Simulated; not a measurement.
# 2H-TiCl2 monolayer in a perpendicular field, part 2 of 2

Aim: how the 2H-TiCl2 monolayer screens a field along its normal, and what the field does to its bands. A positive field points along +c.

Plane-wave DFT, PBE-D3(BJ), built-in PAW (set soft_1); PAW set soft_1.

So far. Step 2 (Relaxation): The lattice constant a goes from 3.377 to 3.239 Å.

## Step 3: Single point, field 0

A sawtooth potential applies the field, turning back in the middle of the vacuum. With the dipole correction the typed value is the field outside the slab. The induced dipole is small, so the SCF threshold is tight.

The cell differs from the one that the last finished run ended in (c 37.619 → 21.171 Å).

File input.yaml:

```yaml
crystal:
  lattice:
    - [3.2385368817, 0.0, 0.0]
    - [-1.6192684409, 2.8046552106, 0.0]
    - [0.0, 0.0, 21.1714125758]
  atoms:
    - { symbol: Cl, position: [0.3333333333, 0.6666666667, 0.4251015358] }
    - { symbol: Ti, position: [0.0, 0.0, 0.5] }
    - { symbol: Cl, position: [0.3333333333, 0.6666666667, 0.5748984642] }
kpoints:
  mp_grid: { grid: [18, 18, 1] }
  band_path:
    path: [[0, 0, 0], [0.5, 0, 0], [0.33333333, 0.33333333, 0], [0, 0, 0]]
    npoints: 16
hamiltonian:
  xc: pbe
  dispersion: d3bj
  pseudopotentials: { kind: paw, paw: { folder: soft_1 } }
scf:
  occupations: { method: fermi_dirac, width: 0.02585 }
  convergence: { dr2_threshold: 1.0e-10 }
efield:
  axis: 3
  dipole_correction: true
  ramp_position: 0.97
  ramp_width: 0.06
  amplitude: 0
output:
  dos: { projected: true, e_range: [-6, 5] }
  write_potential: true
  write_density: true
  volumetric_format: npy
  elf: true
```

Run with:

```
> dft run input.yaml --threads 2 --pin off --max-ram 3072MiB --backend cpu --events-out ev --progress --plain --runs-dir out
```

Numbers of over 12 decimals in the logs are rounded to 6 here.

Log:

```text
[...]
Crystal: 3 atoms, lattice volume = 192.300 Å³
Basis set: ecut = 420 eV, 3815 PW (Γ)
Bands: 17, of which v1, the nominal top of the filled ones, is band 13 counted from 1 (12 counted from 0)
Symmetry: 6 space group operations
k-points: 37 of 324 (time reversal used)
[...]
SCF iter   1: F=—  HF=-4664.375538 eV  |F-HF|=—  |Δ(HF+E_count)|=         —  Δρ=1.82e-2  dr2=1.49e0  ethr=3.10e-3  p=0.000 e·Å  D=1.85e-14 V/Å  ΔV_dip=-0.00 eV  dr2_dipole=5.67e-8  V_vac-E_F(+/−)=5.60/5.60 eV  ⟨swp⟩=10.2  Hψ=4656  notcnv=0
efield: sawtooth ramp at fractional position 0.9700 (set: `efield.ramp_position`, or a place that a band, a saddle search or an elastic batch's reference lends), width 0.0600; the density the first Hamiltonian is built on has a dipole p = 0.000 e·Å; the dipole correction subtracts the counter field D = 1.85e-14 V/Å, which shifts the + side's vacuum level by -0.00 eV against the − side's; the planar-averaged density in the ramp window peaks in size at 8.2e-7 e/Å³
[...]
SCF iter   2: F=—  HF=-4664.181782 eV  |F-HF|=—  |Δ(HF+E_count)|=   1.94e-1  Δρ=1.46e-2  dr2=1.06e0  ethr=3.10e-3  p=-0.000 e·Å  D=-1.63e-4 V/Å  ΔV_dip=0.00 eV  dr2_dipole=6.57e-7  V_vac-E_F(+/−)=2.72/2.72 eV  ⟨swp⟩=3.3  Hψ=1679  notcnv=0
[...]
SCF iter  12: F=-4663.979527 eV  HF=-4663.979527 eV  |F-HF|=4.82e-11  |Δ(HF+E_count)|=  3.16e-10  Δρ=1.88e-7  dr2=2.61e-11  ethr=1.00e-12  p=0.000 e·Å  D=8.88e-9 V/Å  ΔV_dip=-0.00 eV  dr2_dipole=7.65e-14  V_vac-E_F(+/−)=3.78/3.78 eV  ⟨swp⟩=4.6  Hψ=2178  notcnv=0
SCF 1 converged in 12 iterations: F = -4663.979527 eV  dr2 = 2.61e-11
[...]
NSCF: frozen V_eff on 49 k-points
efield: sawtooth ramp at fractional position 0.9700 (kept from the solve that this one continues, or follows in the run), width 0.0600; the density the first Hamiltonian is built on has a dipole p = 0.000 e·Å; the dipole correction subtracts the counter field D = 8.88e-9 V/Å, which shifts the + side's vacuum level by -0.00 eV against the − side's; the planar-averaged density in the ramp window peaks in size at 1.1e-6 e/Å³
WARN: The output density's exchange-correlation potential varies sharply where the density is thin. Do not read a vacuum level from v_tot or v_xc, or from such a field of the output density. On a cell that repeats whose density bears no net charge and no dipole along the vacuum's axis use v_es (v_loc + v_h of the components); under efield.dipole_correction with no amplitude use v_es + v_field, which holds any externa [...]
SCF converged after 12 iterations
Free energy (F): -4663.979527 eV
[...]
Internal energy: -4663.979527 eV  (E = F + TS)
E sigma→0 (E₀):  -4663.979527 eV
Fermi energy:    0.126008 eV
Dipole field:    D = 0.000000 V/Å  (p = 0.000000 e·Å, saw-weighted, corrected)
Work function:   Φ+ = 3.7763 eV   Φ− = 3.7763 eV
Levels:          The Fermi level and band energies are counted from a zero that moves with the ramp; work functions are not
[...]
--- Band table (eV; the first three rows and the last of 37) ---
  k-point 0: bands = [... 9 lower, -4.3620, -3.9786, -3.9786, -0.5650, 0.7270, 0.7270, 1.0214, 1.0214]
  k-point 1: bands = [... 9 lower, -4.3657, -4.0788, -4.0229, -0.5727, 0.7017, 0.7368, 1.0144, 1.0622]
  k-point 2: bands = [... 9 lower, -4.3773, -4.3471, -4.1453, -0.6099, 0.6581, 0.7706, 1.0177, 1.1731]
  k-point 36: bands = [... 9 lower, -6.2557, -6.0266, -4.9443, -0.3054, 0.9856, 1.5104, 1.8250, 2.2686]
```

It took 18 s on 2 threads of Arm Neoverse N1, shared host; peak memory 0.46 GiB.

In the SCF lines HF is the Harris–Foulkes energy and dr2 the Hartree energy of the density residual, in eV; the loop may stop once dr2 is under the threshold and the program's other checks hold. Hψ counts applications of the Hamiltonian.

Numbers from this step:

```
dipole along the normal            : 4.13e-7 e·Å
gap along the path                 : 0.9176 eV
smallest direct gap along the path : 1.257 eV
ionisation energy, upper face      : 4.208 eV
electron affinity, upper face      : 3.290 eV
gap, the smaller of path and mesh  : 0.9176 eV
```

Running mean over a fixed 2.8 Å (it still follows the layers) of the planar mean; the ramp of the sawtooth is left out. The electron's electrostatic potential energy less the Fermi level by z:

z (Å), electron's electrostatic potential energy less the Fermi level (eV) and a bar from the least value:
```
     2.94       3.78 ##############################
     3.38       3.78 ##############################
     3.82       3.78 ##############################
     4.12       3.78 ##############################
     4.56       3.78 ##############################
     5.00       3.78 ##############################
     5.44       3.77 ##############################
     5.88       3.76 ##############################
     6.17       3.74 ##############################
     6.62       3.60 ##############################
     7.06       2.94 ############################
     7.50       1.27 ########################
     7.94      -0.76 ###################
     8.38      -2.45 ###############
     8.67      -3.60 #############
     9.12      -5.88 #######
     9.56      -8.11 ##
    10.00      -8.98 
    10.44      -8.79 
    10.73      -8.79 
    11.17      -8.98 
    11.61      -8.11 ##
    12.06      -5.88 #######
    12.50      -3.60 #############
    12.79      -2.45 ###############
    13.23      -0.76 ###################
    13.67       1.27 ########################
    14.11       2.94 ############################
    14.56       3.60 ##############################
    15.00       3.74 ##############################
    15.29       3.76 ##############################
    15.73       3.77 ##############################
    16.17       3.78 ##############################
    16.61       3.78 ##############################
    17.05       3.78 ##############################
    17.35       3.78 ##############################
    17.79       3.78 ##############################
    18.23       3.78 ##############################
```

The density of states has structure finer than the step of the table below, so its rows give means over 0.2 eV, whole bins alone (the curve runs from -6 to 0.59 eV). Peaks (eV: height): -5.04: 22.6, -1.01: 4.76, 0.53: 8.23.

Table of density of states by energy, zero at the Fermi level of the run, which the smearing sets inside the gap; means over each step:

energy (eV), density of states (states/eV a cell) and a bar:
```
     -5.8        2.2 #######
     -5.6        2.7 #########
     -5.4        3.8 #############
     -5.2        3.7 ############
     -5.0        9.0 ##############################
     -4.8        4.6 ###############
     -4.6        4.1 ##############
     -4.4        1.2 ####
     -4.2        0.7 ##
     -4.0        0.0 
     -3.8        0.0 
     -3.6        0.0 
     -3.4        0.0 
     -3.2        0.0 
     -3.0        0.0 
     -2.8        0.0 
     -2.6        0.0 
     -2.4        0.0 
     -2.2        0.0 
     -2.0        0.0 
     -1.8        0.0 
     -1.6        0.0 
     -1.4        0.6 ##
     -1.2        2.6 #########
     -1.0        3.5 ############
     -0.8        2.3 ########
     -0.6        0.8 ###
     -0.4        0.1 
     -0.2        0.0 
      0.0        0.0 
      0.2        0.0 
      0.4        0.3 #
```

Projected DOS per atom over height of the atomic layer and energy from the Fermi level. Layers: Cl Ti Cl from below.

Ten even steps from '_' (0.00 states/eV) to '@' (3.26 states/eV), each cell a mean:
```
__::__
______
______
______
__++__
__%%__
__::__
______
______
______
______
______
______
______
______
______
..__..
**..**
@@..@@
++..++
--..--
::__::
```
Columns: height of the atomic layer (Å) from 9 to 12.2; rows upwards: energy from the Fermi level (eV) from -5.96 to 0.52.

Electronic bands along the path, in eV, zero at the Fermi level of the run, which the smearing sets inside the gap:

| point | band 10 | band 11 | band 12 | band 13 | band 14 | band 15 | band 16 | band 17 |
| --- | --- | --- | --- | --- | --- | --- | --- | --- |
| Γ | -4.49 | -4.10 | -4.10 | -0.69 | 0.60 | 0.60 | 0.90 | 0.90 |
| halfway | -5.03 | -4.74 | -4.57 | -1.05 | 0.70 | 0.89 | 1.12 | 1.44 |
| M | -5.25 | -5.05 | -4.70 | -1.36 | 1.45 | 1.45 | 1.63 | 1.77 |
| halfway | -5.71 | -5.55 | -5.05 | -0.91 | 1.14 | 1.54 | 1.62 | 1.91 |
| K | -6.38 | -6.15 | -5.07 | -0.43 | 0.86 | 1.38 | 1.70 | 2.14 |
| halfway | -5.37 | -4.90 | -4.78 | -1.01 | 0.57 | 1.15 | 1.17 | 1.62 |
| Γ | -4.49 | -4.10 | -4.10 | -0.69 | 0.60 | 0.60 | 0.90 | 0.90 |

ELF in the ca plane at fractional y = 0.667, with atoms of Cl within 0.2 Å of it. It is the smooth field of the valence electrons, not physical close to the nuclei.

Ten even steps from '0' (0.00) to '9' (0.90), each cell a mean:
```
00000000000000000012221132012221000000000000
00000000000000000011210132012110000000000000
00000000000000002467774111267775310000000000
00000000000000025899998312699999631000000000
00000000000000147997578513885699852000000000
00000000000000147997478513884599852000000000
00000000000000136899898412798999741000000000
00000000000000012578884111378886410000000000
```
Columns run along c (16.0 Å, from fractional 0.08 to 0.84 of the cell), rows up along a (3.2 Å). Atoms in or near the plane, at fractional coordinates: Cl at (0.43, 0.33), Cl at (0.57, 0.33).

Valence density in the ca plane at fractional y = 0.667, with atoms of Cl within 0.2 Å of it. It is the smooth field of the valence electrons, not physical close to the nuclei.

Ten even steps from '0' (0.0 e/Å³) to '9' (1.6 e/Å³), each cell a mean:
```
00000000000000000000111132111000000000000000
00000000000000000000001132100000000000000000
00000000000000000012321111123210000000000000
00000000000000000137874111268852000000000000
00000000000000000279796211498894000000000000
00000000000000000279696211497794100000000000
00000000000000000148984111369962000000000000
00000000000000000013332111123320000000000000
```
Columns run along c (16.0 Å, from fractional 0.08 to 0.84 of the cell), rows up along a (3.2 Å). Atoms in or near the plane, at fractional coordinates: Cl at (0.43, 0.33), Cl at (0.57, 0.33).

Electrostatic potential energy in the ca plane at fractional y = 0.667, with atoms of Cl within 0.2 Å of it. With pseudopotentials it is smooth inside the atoms' cores, unlike the true potential.

Ten even steps from '0' (-41 eV) to '9' (4 eV), each cell a mean:
```
99999999999999999999998766789999999999999999
99999999999999999999998766789999999999999999
99999999999999999998888877888899999999999999
99999999999999999973247888852258999999999999
99999999999999999830004898710017999999999999
99999999999999999830004898610017999999999999
99999999999999999962126888841148999999999999
99999999999999999998778877887789999999999999
```
Columns run along c (16.0 Å, from fractional 0.08 to 0.84 of the cell; values clipped at the 3rd and 97th percentile), rows up along a (3.2 Å). Atoms in or near the plane, at fractional coordinates: Cl at (0.43, 0.33), Cl at (0.57, 0.33).

The gap is 0.92 eV, with the valence edge 4.21 eV and the conduction edge 3.29 eV under the upper vacuum level.

## Step 4: Single point, field 0.1 V/Å

input.yaml, as its differences from that of step 3:

```diff
@@ -24,7 +24,6 @@
   dipole_correction: true
-  ramp_position: 0.97
-  ramp_width: 0.06
-  amplitude: 0
+  ramp_position: 0.9395
+  ramp_width: 0.1209
+  amplitude: 0.1
 output:
-  dos: { projected: true, e_range: [-6, 5] }
   write_potential: true
@@ -32,2 +31 @@
   volumetric_format: npy
-  elf: true
```

Log:

```text
[...]
Crystal: 3 atoms, lattice volume = 192.300 Å³
Basis set: ecut = 420 eV, 3815 PW (Γ)
Bands: 17, of which v1, the nominal top of the filled ones, is band 13 counted from 1 (12 counted from 0)
Symmetry: 6 space group operations
k-points: 37 of 324 (time reversal used)
[...]
--- Band table (eV; the first three rows and the last of 37) ---
  k-point 0: bands = [... 9 lower, -4.3631, -3.9782, -3.9782, -0.5654, 0.7267, 0.7267, 1.0211, 1.0211]
  k-point 1: bands = [... 9 lower, -4.3668, -4.0785, -4.0224, -0.5730, 0.7014, 0.7365, 1.0142, 1.0620]
  k-point 2: bands = [... 9 lower, -4.3788, -4.3469, -4.1444, -0.6102, 0.6576, 0.7703, 1.0174, 1.1728]
  k-point 36: bands = [... 9 lower, -6.2564, -6.0264, -4.9442, -0.3057, 0.9853, 1.5101, 1.8247, 2.2683]
[key lines of the parts left out:]
SCF converged after 12 iterations
Free energy (F): -4663.980693 eV
Fermi energy:    0.125611 eV
Dipole field:    D = 0.021949 V/Å  (p = 0.023326 e·Å, saw-weighted, corrected)
```

Wall time 18 s (2 threads); peak memory 0.42 GiB.

The dipole is 0.0233 e·Å, and the gap 0.917 eV.

## Step 5: Atoms held, field -0.1 V/Å

input.yaml, as its differences from that of step 4:

```diff
@@ -26,3 +26,3 @@
   ramp_width: 0.1209
-  amplitude: 0.1
+  amplitude: -0.1
 output:
```

Log:

```text
[...]
Crystal: 3 atoms, lattice volume = 192.300 Å³
Basis set: ecut = 420 eV, 3815 PW (Γ)
Bands: 17, of which v1, the nominal top of the filled ones, is band 13 counted from 1 (12 counted from 0)
Symmetry: 6 space group operations
k-points: 37 of 324 (time reversal used)
[...]
--- Band table (eV; the first three rows and the last of 37) ---
  k-point 0: bands = [... 9 lower, -4.3632, -3.9784, -3.9784, -0.5655, 0.7265, 0.7265, 1.0209, 1.0209]
  k-point 1: bands = [... 9 lower, -4.3670, -4.0787, -4.0226, -0.5732, 0.7012, 0.7364, 1.0140, 1.0618]
  k-point 2: bands = [... 9 lower, -4.3790, -4.3471, -4.1446, -0.6104, 0.6575, 0.7701, 1.0172, 1.1726]
  k-point 36: bands = [... 9 lower, -6.2566, -6.0266, -4.9443, -0.3059, 0.9852, 1.5099, 1.8245, 2.2681]
[key lines of the parts left out:]
SCF converged after 12 iterations
Free energy (F): -4663.980693 eV
Fermi energy:    0.125447 eV
Dipole field:    D = -0.021949 V/Å  (p = -0.023325 e·Å, saw-weighted, corrected)
```

Run time: 18 s. Hardware: 2 threads; peak memory 0.42 GiB.

The dipole is -0.0233 e·Å, and the gap 0.917 eV.

## Step 6: Response, atoms held

This step: plane-wave DFT, PBE-D3(BJ), built-in PAW (set soft_1); response to a field along the normal, atoms held; PAW set soft_1.

The dipoles give the slope, and the difference of two potentials shows where the field is screened.

Numbers from this step:

| Item | Value |
| --- | --- |
| equivalent conductor thickness p/(ε₀AE) | 4.647 Å |
| distance between the outer atoms | 3.171 Å |

Table of dipole of the cell by applied field:

| applied field (V/Å) | dipole of the cell (e·Å) |
| --- | --- |
| -0.1000 | -0.0233 |
| 0.0000 | 4.1e-7 |
| 0.1000 | 0.0233 |

Local field over the applied field, running mean. From the potentials at -0.1 and 0.1 V/Å; running mean over 2.5 Å. Local field over applied field against z:

```csv
z (Å),local field over applied field
4.12,1.000
4.56,0.999
5.00,0.998
5.44,0.994
5.88,0.985
6.32,0.963
6.76,0.910
7.20,0.810
7.65,0.672
8.09,0.516
8.53,0.365
8.97,0.244
9.41,0.164
9.85,0.133
10.29,0.126
10.88,0.126
11.32,0.133
11.76,0.164
12.20,0.244
12.64,0.365
13.09,0.516
13.53,0.672
13.97,0.810
14.41,0.910
14.85,0.963
15.29,0.985
15.73,0.994
16.17,0.998
16.61,0.999
17.05,1.000
```

Electrons, planar mean, per unit field. Table of induced electron density by z:

z (Å), induced electron density (e/Å³ per V/Å) and a bar from the least value:
```
     4.12    0.00000 ###############
     4.41    0.00000 ###############
     4.85    0.00001 ###############
     5.15    0.00001 ###############
     5.59    0.00003 ###############
     5.88    0.00006 ###############
     6.17    0.00012 ################
     6.62    0.00031 ################
     6.91    0.00058 ##################
     7.20    0.00106 ####################
     7.65    0.00237 #########################
     7.94    0.00341 ##############################
     8.38    0.00323 #############################
     8.67    0.00188 #######################
     8.97    0.00128 #####################
     9.41    0.00004 ###############
     9.70   -0.00111 ##########
    10.00   -0.00093 ###########
    10.44    0.00024 ################
    10.73   -0.00024 ##############
    11.17    0.00093 ###################
    11.47    0.00111 ####################
    11.76   -0.00004 ###############
    12.20   -0.00128 #########
    12.50   -0.00188 #######
    12.79   -0.00323 #
    13.23   -0.00341 
    13.53   -0.00237 #####
    13.97   -0.00106 ##########
    14.26   -0.00058 ############
    14.56   -0.00031 ##############
    15.00   -0.00012 ##############
    15.29   -0.00006 ###############
    15.58   -0.00003 ###############
    16.03   -0.00001 ###############
    16.32   -0.00001 ###############
    16.76    0.00000 ###############
    17.05    0.00000 ###############
```

The smaller of the gaps on the path and on the k-mesh, counted as 0 under 0.03 eV. The gap stays at 0.917 eV for applied field from -0.1 to 0.1 V/Å.

By hand: between -0.1 and 0.1 V/Å the dipole changes by 0.04665 e·Å, a slope of 0.2333 e·Å²/V. A perfect conductor of thickness t has p = ε₀AEt, so t = 180.95 × 0.2333 / 9.083 = 4.65 Å (e/ε₀ = 180.95 V·Å, A in Å²).

The induced dipole is that of a conductor 4.65 Å thick.

## Step 7: Outcome

| Quantity | Value |
| --- | --- |
| gap without field | 0.918 eV |
| ionisation energy, upper face | 4.21 eV |
| electron affinity, upper face | 3.29 eV |
| equivalent conductor thickness, atoms held | 4.65 Å |

The induced dipole equals that of a perfect conductor 4.65 Å thick, while the outer atoms lie 3.17 Å apart; an out-of-plane ε follows only once a thickness t is chosen, by 1 − 1/ε = 4.65 Å / t. The gap stays within 0.01 eV of 0.92 eV over the fields run, up to 0.1 V/Å in size. Semilocal functionals give gaps that are too small, and excitons are not included.

[Logs are printed without paths, hosts, clocks, repeated set-up lines and the standing remarks that a program may print on its own settings, such as how far it seeks lower states.]

[Hosts, paths, dates, database ids (printed as entryN), source tags and the programs' standing remarks are cut or masked in the printed files.]

[Maps of the electrostatic potential energy from the program leave out the sawtooth potential of an applied field or a dipole correction, so their vacuum need not be flat; planar profiles and work functions include it.]

[The density of states shown here was stored with 400 of the rows of the run's finer table, so its peaks can read low, often by over a quarter, or be missed, and its means over a window can be off by a tenth or more.]
